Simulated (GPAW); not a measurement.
Computed results, one entry a study.

## A Zr chain with one atom pushed aside at constant bond length: a series of junctions

The cell holds 13 atoms: 13 Zr. Cell: a = 9.000 Å, b = 9.000 Å, c = 33.765 Å, α = 90.0°, β = 90.0°, γ = 90.0°. Regions: left lead, 6 atoms (6 Zr); channel, 1 atom (1 Zr); right lead, 6 atoms (6 Zr). Vacuum lies along a and b. The structure is stacked along c, and the current runs across the ab planes.

| Item | Value |
| --- | --- |
| method | GPAW LCAO, PAW setups; Landauer transmission from Green's functions with principal layers (ASE), zero bias |
| program | GPAW 26.7.0 |
| settings of one run | offset 0.3 Å, DZP basis, PBE, grid spacing 0.2 Å, smearing width 0.1 eV, energies (-3, 3, 0.075) eV, broadening 0.0001 eV, 11 k-points along the leads, period 10.4 Å, temperature 300 K, bias (0.1, 0.2, 0.5, 1, 1.5, 2) V |
| cost | 5 runs, 22 min in all on 1 thread of Arm Neoverse V1, shared host (the runs of this entry) |
| notes | The geometry was built from estimated bond lengths and not relaxed, so the numbers describe this model structure. The run had no spin polarisation, so a magnetic state, which chains and small molecules with open shells often have, wasn’t tested. The currents use the zero-bias T(E) throughout, which holds only while the bias is small against the distance to the nearest feature. Within about eight thermal energies of the Fermi level ln T(E) bends sharply from one computed energy to the next, or the lead’s channel count changes, so the thermal averages, above all the thermopower, rest on an interpolation that may be rough. |
| conductance, first and last member | 4.35 and 3.44 G₀ |
| largest and smallest | 4.35 and 3.44 G₀ |

As the sideways shift goes from 0.3 to 1.2 Å, the conductance goes from 4.35 to 3.44 G₀. The conductance falls at every step of the series.

[Hosts, paths, dates, database ids (printed as entryN), source tags and the programs' standing remarks are cut or masked in the printed files.]
